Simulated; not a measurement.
# Ni (Fm-3m) as a conductor: channels at the Fermi level, part 4 of 4

Aim: how many channels does Ni (Fm-3m) offer at the Fermi level, and how does that depend on direction?

unnamed code; plane-wave DFT, PBE, PAW files, collinear spin; ballistic transport by layer matching (Landauer), zero bias.

So far. Step 6 (Current along the normal of (211)): The ballistic conductance of the lead is 1.8e15 S/m², 5.0 % over the 1.7e15 S/m² of the last finished run.

### Step 10. Transmission mesh of span 130 Å: output.transmission.kmesh = [62, 62]

This rung of the mesh ladder takes 62×62 points.

File input.yaml:

```yaml
crystal:
  lattice:
    - [2.4918442969, 0.0, 0.0]
    - [-1.2459221485, 2.1580004634, 0.0]
    - [0.0, 0.0, 6.1037470459]
  atoms:
    - { symbol: Ni, position: [0.0, 0.0, 0.0], spin: 1.0 }
    - { symbol: Ni, position: [0.3333333333, 0.6666666667, 0.3333333333], spin: 1.0 }
    - { symbol: Ni, position: [0.6666666667, 0.3333333333, 0.6666666667], spin: 1.0 }
magnetization:
  spin_polarized: true
hamiltonian:
  xc: pbe
scf:
  occupations: { method: fermi_dirac, width: 0.05 }
kpoints:
  mp_grid: { grid: [18, 18, 7] }
output:
  transmission:
    leads: [[0, 0]]
    kmesh: [62, 62]
    e_range: [-0.27, 0.27]
    de: 0.036
```

Command:

```console
> dft run input.yaml --threads 4 --pin off --max-ram 14336MiB --backend cpu --events-out ev --progress --plain --runs-dir out
```

Numbers of over 12 decimals in the logs are rounded to 6 here.

What it wrote:

```text
[...]
Crystal: 3 atoms, lattice volume = 32.822 Å³
Basis set: ecut = 420 eV, 603 PW (Γ)
Bands: 35, of which v1, the nominal top of the filled ones, is band 27 counted from 1 (26 counted from 0)
Symmetry: 36 space group operations
[...]
k-points: 229 of 2268
[...]
Starting moments: Σ|m| = 3 μB on 3 of 3 sites
[...]
SCF iter  12: F=-17519.184716 eV  HF=-17519.184716 eV  |F-HF|=1.22e-9  |Δ(HF+E_count)|=   3.94e-9  Δρ=2.05e-6 (↑7.82e-7 ↓2.05e-6)  dr2=1.49e-9  dr2_m=1.41e-10  M=1.899 μB ∫|m|=2.173 μB  ethr=1.84e-11  ⟨swp⟩=6.5  Hψ=47844  notcnv=0
SCF 1 converged in 12 iterations: F = -17519.184716 eV  dr2 = 1.49e-9
[...]
transmission: 568 of 5632 steps passed
transmission: 1128 of 5632 steps passed
[...]
transmission: 5632 of 5632 steps passed
SCF converged after 12 iterations
Magnetization: 1.8989 μB (27.9494 up, 26.0506 down)
Absolute magnetization: 2.1755 μB (∫|ρ↑−ρ↓|, with the PAW one-centre terms)
[...]
Per-site moments (μB) at R_I (Å): [(0.671865, 1.027886), (0.671865, 1.027886), (0.671865, 1.027886)]
Free energy (F): -17519.184716 eV
[...]
Internal energy: -17519.143288 eV  (E = F + TS)
E sigma→0 (E₀):  -17519.164002 eV
Entropy (-TS):   -0.041428 eV (-13.809 meV/atom)
Fermi energy:    18.059891 eV
[...]
--- Band table (eV; the first three rows and the last of 458) ---
  k-point 0 ↑: bands = [... 23 lower, 15.7616, 16.7899, 16.7899, 17.1073, 17.1073, 17.1073, 17.1073, 28.4254, ... 4 higher]
  k-point 1 ↑: bands = [... 23 lower, 16.1612, 16.7812, 16.7812, 16.9529, 16.9529, 17.2562, 17.2562, 26.4529, ... 4 higher]
  k-point 2 ↑: bands = [... 23 lower, 16.7601, 16.7601, 16.8266, 16.8266, 16.9386, 17.3717, 17.3717, 24.8043, ... 4 higher]
  k-point 228 ↓: bands = [... 23 lower, 17.1710, 18.1937, 18.1937, 18.1937, 23.1266, 23.1266, 23.1266, 24.8164, ... 4 higher]
--- Transmission ---
  basis      : 55 plane waves across, 8 finite elements along
  points     : 352, standing for a mesh of 62 x 62
[...]
crystal 0  : Ni3, at the sites [0, 0], period 6.1037 Å: whole cells are its period
[...]
filled         : 5.2 meV under the level at which it is neutral
    channels       : 6.391779e-1 up, 1.729969e0 down
[...]
slowest decay  : 0.0377 /Å at (0.4516, 0.0484)
```

Run time: 4.6 min. Hardware: 4 threads of Arm Neoverse V1, shared host; peak memory 0.67 GiB.

This step gave:

| Property | Result |
| --- | --- |
| free energy | -17519.1847 eV |
| energy at zero smearing | -17519.1640 eV |
| magnetization | 1.899 μB |
| absolute magnetization | 2.176 μB |
| site moments | 0.6719, 0.6719, 0.6719 μB |
| cell area | 5.377 Å² |
| ballistic conductance of the lead | 1.70e15 S/m² |
| estimated errors of the lead's conductance | 0, 0.5, 0.2 % (band edges, k-mesh, distance from neutral) |
| lead conductance per cell | 1.183 G₀ |

Per spin. Open channels, zone mean against energy, zero at the Fermi level:

| energy (eV) | lead up | lead down |
| --- | --- | --- |
| -0.270 | 0.577 | 1.50 |
| -0.234 | 0.605 | 1.51 |
| -0.198 | 0.592 | 1.55 |
| -0.162 | 0.599 | 1.54 |
| -0.126 | 0.605 | 1.61 |
| -0.090 | 0.624 | 1.63 |
| -0.054 | 0.628 | 1.68 |
| -0.018 | 0.630 | 1.74 |
| 0.018 | 0.639 | 1.73 |
| 0.054 | 0.649 | 1.77 |
| 0.090 | 0.661 | 1.85 |
| 0.126 | 0.664 | 1.85 |
| 0.162 | 0.664 | 1.62 |
| 0.198 | 0.677 | 1.37 |
| 0.234 | 0.678 | 1.20 |
| 0.270 | 0.691 | 1.13 |

Open channels over k1 and k2. At -0.0180 eV from the Fermi level (the log's summary may quote the solved energy on the other side of it), spin up.

Ten even steps from '_' (0.00) to '@' (1.00), each cell a mean:
```
%%@@##==::______________::##@@@@==________________________..
::@@@@@@@@@@@@**++++%%@@@@@@@@@@@@__________________________
__**@@@@@@@@@@@@@@@@@@@@@@@@@@@@@@**________________________
__..@@@@@@@@@@@@@@@@@@@@@@@@@@@@@@@@**______________________
____@@@@@@@@@@@@@@@@@@@@@@@@@@@@@@@@@@##..__________________
____++@@@@@@@@@@@@@@@@@@@@@@@@@@@@@@@@@@##__________________
____++@@@@@@@@@@@@@@@@@@@@@@@@@@@@@@@@@@@@%%::______________
____@@@@@@@@@@@@@@@@@@@@@@@@@@@@@@@@@@@@@@@@@@%%..__________
__::@@@@@@@@@@@@@@@@@@@@@@@@@@@@@@@@@@@@@@@@@@@@@@++..______
::%%@@@@@@@@@@@@@@@@@@@@@@@@@@@@@@@@@@@@@@@@@@@@@@@@@@**::__
@@@@@@@@@@@@@@@@@@@@@@@@@@@@__..%%@@@@@@@@@@@@@@@@@@@@@@@@@@
####@@@@@@@@@@@@@@@@@@@@@@@@%%::**@@@@@@@@@@@@@@@@@@@@@@@@@@
______==@@@@@@@@@@@@@@@@@@@@@@@@@@@@@@@@@@@@@@@@@@@@@@@@@@::
__________==@@@@@@@@@@@@@@@@@@@@@@@@@@@@@@@@@@@@@@@@@@@@**__
____________::**@@@@@@@@@@@@@@@@@@@@@@@@@@@@@@@@@@@@@@@@--__
________________--@@@@@@@@@@@@@@@@@@@@@@@@@@@@@@@@@@@@@@____
__________________..%%@@@@@@@@@@@@@@@@@@@@@@@@@@@@@@@@@@::__
____________________..##@@@@@@@@@@@@@@@@@@@@@@@@@@@@@@@@++__
________________________%%@@@@@@@@@@@@@@@@@@@@@@@@@@@@@@##__
__________________________%%@@@@@@@@@@@@@@@@@@@@@@@@@@@@@@::
__________________________::@@@@@@@@##++--::::++++##@@@@@@%%
%%..________________________@@@@##..__________________::**@@
```
Columns: k1 (b1) from -0.5 to 0.484; rows upwards: k2 (b2) from -0.5 to 0.484.

Open channels over k1 and k2. At -0.0180 eV from the Fermi level (the log's summary may quote the solved energy on the other side of it), spin down.

Ten even steps from '_' (0.20) to '@' (3.12), each cell a mean:
```
****++==::::::::::::::::::++******--__::::::::::::::::....++
--******++==------::----==++##****::__::==----::::----==....
::==++@@%%####%%@@%%@@%%####%%@@##--::::--==++++==++**++::::
::::==++%%******##%%%%%%******##**++--::::::--==**%%++--::::
::::--**@@************************%%**--::::::::--++++::::::
::::--##@@**************************%%%%==::::::::--**==::::
::::::##@@##**************************%%@@++::::::::--++::::
::::--##@@##****************************##@@##--::::::--::::
::::==**@@**********************************%%##++--::..____
==++++**%%************************************##%%++++++++++
******@@%%****************************************##@@******
******##%%##**************************************######****
----::==--**%%##**********************************##%%**----
::____::::--==##%%********************************%%%%++::::
::::==--::::::--##@@##****************************@@@@==::::
::::--++--::::::::++@@%%**************************%%@@==::::
::::::++++--::::::::==####************************##%%==::::
::::::--**++::::::::::--**%%**********************##%%++::::
::::::++**%%++==--::::::--++%%####%%%%@@@@@@%%%%%%####**::::
::::==**++----==++++--::::++##@@******####**##****++@@%%**--
--__..--::::::::::----____++******==--::::::::::----==****++
**++..::::::::::::::::::..++******--::::::::::::::::::--++**
```
Columns: k1 (b1) from -0.5 to 0.484; rows upwards: k2 (b2) from -0.5 to 0.484.

Spin up, k parallel (0, 0); listed up to 1.5 Å⁻¹. Im kz of the slowest decaying states against energy, zero at the Fermi level:

| energy (eV) | decay 1 (Å⁻¹) | decay 2 (Å⁻¹) | decay 3 (Å⁻¹) | decay 4 (Å⁻¹) |
| --- | --- | --- | --- | --- |
| -0.270 | 0.0777 | 0.452 | 0.963 | 0.999 |
| -0.234 | 0.0883 | 0.473 | 0.974 | 1.00 |
| -0.198 | 0.0975 | 0.492 | 0.985 | 1.01 |
| -0.162 | 0.106 | 0.510 | 0.995 | 1.01 |
| -0.126 | 0.113 | 0.527 | 1.01 | 1.02 |
| -0.090 | 0.120 | 0.543 | 1.01 | 1.02 |
| -0.054 | 0.127 | 0.558 | 1.02 | 1.03 |
| -0.018 | 0.133 | 0.573 | 1.03 | 1.03 |
| 0.018 | 0.138 | 0.587 | 1.04 | 1.04 |
| 0.054 | 0.143 | 0.601 | 1.04 | 1.05 |
| 0.090 | 0.148 | 0.614 | 1.04 | 1.06 |
| 0.126 | 0.153 | 0.626 | 1.05 | 1.07 |
| 0.162 | 0.157 | 0.638 | 1.05 | 1.08 |
| 0.198 | 0.162 | 0.650 | 1.06 | 1.08 |
| 0.234 | 0.166 | 0.661 | 1.06 | 1.09 |
| 0.270 | 0.170 | 0.672 | 1.06 | 1.10 |

Spin down, k parallel (0, 0); listed up to 1.5 Å⁻¹. Table of Im kz of the slowest decaying states by energy, zero at the Fermi level:

| energy (eV) | decay 1 (Å⁻¹) | decay 2 (Å⁻¹) | decay 3 (Å⁻¹) | decay 4 (Å⁻¹) |
| --- | --- | --- | --- | --- |
| -0.270 | 0.107 | 0.684 | 0.844 | - |
| -0.234 | 0.117 | 0.705 | 0.851 | - |
| -0.198 | 0.125 | 0.725 | 0.858 | - |
| -0.162 | 0.133 | 0.744 | 0.865 | - |
| -0.126 | 0.140 | 0.762 | 0.872 | - |
| -0.090 | 0.147 | 0.779 | 0.878 | - |
| -0.054 | 0.153 | 0.796 | 0.885 | - |
| -0.018 | 0.159 | 0.811 | 0.891 | - |
| 0.018 | 0.164 | 0.826 | 0.897 | - |
| 0.054 | 0.169 | 0.840 | 0.903 | - |
| 0.090 | 0.174 | 0.854 | 0.909 | - |
| 0.126 | 0.179 | 0.868 | 0.915 | - |
| 0.162 | 0.0430 | 0.183 | 0.880 | 0.921 |
| 0.198 | 0.152 | 0.187 | 0.893 | 0.926 |
| 0.234 | 0.191 | 0.209 | 0.905 | 0.932 |
| 0.270 | 0.195 | 0.253 | 0.917 | 0.937 |

### Step 11. Conductance against the mesh

This step: plane-wave DFT, PBE, PAW files, collinear spin; ballistic transport by layer matching (Landauer), zero bias; conductance against the mesh across the current.

Table of ballistic conductance of the lead by span of the mesh:

| span of the mesh (Å) | ballistic conductance of the lead (S/m²) |
| --- | --- |
| 20.0 | 1.7e15 |
| 40.0 | 1.7e15 |
| 80.0 | 1.7e15 |
| 130.0 | 1.7e15 |

### Step 12. Outcome

```
Sharvin conductance along the normal of (100) : 1.8e15 S/m²
Sharvin conductance along the normal of (110) : 1.8e15 S/m²
Sharvin conductance along the normal of (111) : 1.7e15 S/m²
Sharvin conductance along the normal of (211) : 1.8e15 S/m²
DOS at the Fermi level per atom               : 1.69 states/eV an atom
r.m.s. Fermi speed                            : 3.5e5 m/s
resistivity × relaxation time                 : 1.0e-21 Ω m s
```

Ni (Fm-3m) conducts ballistically at 1.7 to 1.8×10¹⁵ S/m², above copper's free-electron value, G0 k_F²/4π = 1.14×10¹⁵ S/m² for k_F = 1.36 Å⁻¹. The mean over these directions is 1.8×10¹⁵ S/m²; for a spherical Fermi surface 3/(4 G/A) would give ρλ = 4.2×10⁻¹⁶ Ω m², and narrow wires want a small ρλ. The best direction conducts 7.3 % more than the worst, well beyond the error estimate of up to 1.7 % for each. Along the first direction spin up carries 27 % of the channels, in the thermal mean. This Fermi surface has several sheets, so the spherical formula is a guide alone. With the measured resistivity, 7.2 µΩ cm at 300 K (CRC Handbook of Chemistry and Physics, 84th ed., 2003, Electrical Resistivity of Pure Metals), ρτ gives a relaxation time of 14 fs and a mean free path near 4.8 nm. A ballistic conductance counts channels; it says nothing of how often electrons scatter. One magnetic start was tried, and the two spins conduct in parallel without mixing.

[Logs are printed without paths, hosts, clocks, repeated set-up lines and the standing remarks that a program may print on its own settings, such as how far it seeks lower states.]

[Hosts, paths, dates, database ids (printed as entryN), source tags and the programs' standing remarks are cut or masked in the printed files.]
